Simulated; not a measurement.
# 2H-WTe2 bilayer, 2H (AA'): dipole of the cell against applied field, fitted and tested on a withheld row

System: 2H-WTe2 bilayer, 2H (AA'), 4 Te and 2 W in the cell. Cell as run: a = 3.443, b = 3.443, c = 28.335 Å, angles 90.0, 90.0, 120.0°, 6 atoms. From the study “2H-WTe2 bilayer (2H stacking) in a perpendicular field”.

Method: plane-wave DFT, PBEsol-D3(BJ), built-in PAW; response to a field along the normal, atoms held. The program's warnings: xc potential rough in thin density. Semilocal functionals give gaps that are too small, and excitons are not included. The field series itself is without spin-orbit coupling.

Computed values, one withheld:

```csv
applied field (V/Å),dipole of the cell (e·Å)
-0.05,-0.0357
0,0.0000
0.05,0.0357
0.1,0.0713
0.2,?
0.3,0.2141
```

Fit the rows given and predict the dipole of the cell at applied field = 0.2 V/Å.

**Law.** In a weak field the induced dipole is proportional to the field, so the points should lie on a straight line whose intercept is the permanent dipole. In symbols, p = c0 + c1 F, with dipole of the cell in e·Å.

**Fit.** Least squares on 5 rows: the means are 0.08 for F and 0.05708 for the value; the sums about the means are Sxx = 0.073 and Sxy = 0.052098. So c1 = Sxy/Sxx = 0.713671 and c0 = 0.05708 − c1 × 0.08 = -1.3699e-5.

```csv
applied field (V/Å),computed,fit,computed − fit
-0.05,-0.0357,-0.03570,0.00000
0,0.0000,-0.00001,0.00001
0.05,0.0357,0.03567,0.00003
0.1,0.0713,0.07135,-0.00005
0.3,0.2141,0.21409,0.00001
```

The slope, 0.714 e Å²/V, is the response of the cell; times 14.40 eV Å it is a polarisability volume α of 10.3 Å³. Over the cell's area of 10.27 Å², 4πα/A = 12.6 Å, which in a slab model is d (1 − 1/ε).

**Prediction.** At applied field = 0.2 V/Å the law predicts 0.14272 e·Å. The computed value is 0.1427 e·Å, within one unit of its last digit of the prediction. The row lies between fitted rows, so this is an interpolation. The miss is of the size of the rounding of the printed values.

Wall times in the study that this comes from, which may hold more runs than are used here (PBEsol-D3(BJ), Te2W, 6 atoms, k-mesh 18×18×1, cutoff 420 eV), all on 4 threads of Intel Xeon Platinum 8488C (Sapphire Rapids), shared host:

| run | runs | wall time |
| --- | --- | --- |
| SCF, bands and DOS | 2 | 28 to 29 s each |
| SCF and bands | 4 | 18 to 19 s each |

[Logs are printed without paths, hosts, clocks, repeated set-up lines and the standing remarks that a program may print on its own settings, such as how far it seeks lower states.]

[Hosts, paths, dates, database ids (printed as entryN), source tags and the programs' standing remarks are cut or masked in the printed files.]

[Maps of the electrostatic potential energy from the program leave out the sawtooth potential of an applied field or a dipole correction, so their vacuum need not be flat; planar profiles and work functions include it.]
